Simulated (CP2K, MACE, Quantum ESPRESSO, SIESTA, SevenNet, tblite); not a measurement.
# Counterpoise by hand: WSe2 on Sb(0001) (45 atoms), CP2K double zeta, PBE+D3(BJ)

The cell holds 45 atoms (24 Sb, 7 W and 14 Se). Recipe: 1 layer(s) of WSe2 at its own lattice constant on a slab of Sb(0001) strained in the plane by up to 0.3 % to a common cell of 67 Å^2; gaps of 3.25 Å as starting values, 15 Å of vacuum, lowest layers held; not relaxed, displaced by a Gaussian of 0.01 Å. Lattice constants are starting values near those of PBE.

Calculated with CP2K 2026.2: PBE+D3(BJ); DZVP-UZH, GTH-PBE potentials, 600 Ry; k-points Γ. All runs use one cell and frozen positions; the face is 66.82 Å².

| run | free energy (eV) |
| --- | --- |
| whole cell | -20205.036 |
| lower part alone | -3611.002 |
| upper part alone | -16592.346 |
| lower part, with the upper part's basis functions | -3611.037 |
| upper part, with the lower part's basis functions | -16592.386 |

**Question.** Find the interaction energy per area with and without counterpoise, and the basis set superposition error of each part.

Worked:

Uncorrected: -20205.036 − (-3611.002) − (-16592.346) = -1.688 eV, or -25.3 meV/Å².

The added functions change the lower part by -3611.037 − (-3611.002) = -0.035 eV and the upper part by -16592.386 − (-16592.346) = -0.040 eV, both downwards, as a larger basis should.

Counterpoise: -20205.036 − (-3611.037) − (-16592.386) = -1.613 eV, or -24.1 meV/Å².

A plane-wave run of the same three cells (Quantum ESPRESSO, PBE+D3(BJ); plane waves, SSSP efficiency, 45/360 Ry; k-points Γ), whose basis doesn't follow the atoms, gives -1.703 eV, or -25.5 meV/Å². The uncorrected value lies 0.2 meV/Å² from it and the corrected one 1.3, on the same side.

Limits: the two programs also differ in potentials, and the geometry isn't a DFT minimum.

Measured cost of this study's runs, whether or not they are used above (PBE+D3(BJ), k-mesh 1×1×1), on shared hosts:

| program | run | formula | atoms | basis | hardware | runs | wall time |
| --- | --- | --- | --- | --- | --- | --- | --- |
| Quantum ESPRESSO's pw.x | SCF | Sb24W7Se14 | 45 | – | 4 MPI ranks of Arm Neoverse V2 | 1 | 15 min |
| Quantum ESPRESSO's pw.x | SCF | Sb | 24 | – | 4 MPI ranks of Arm Neoverse V2 | 1 | 2.7 min |
| Quantum ESPRESSO's pw.x | SCF | WSe2 | 21 | – | 4 MPI ranks of Arm Neoverse V2 | 1 | 3 min |

[Hosts, paths, dates, database ids (printed as entryN), source tags and the programs' standing remarks are cut or masked in the printed files.]

[This study's Quantum ESPRESSO runs used version 7.5.]
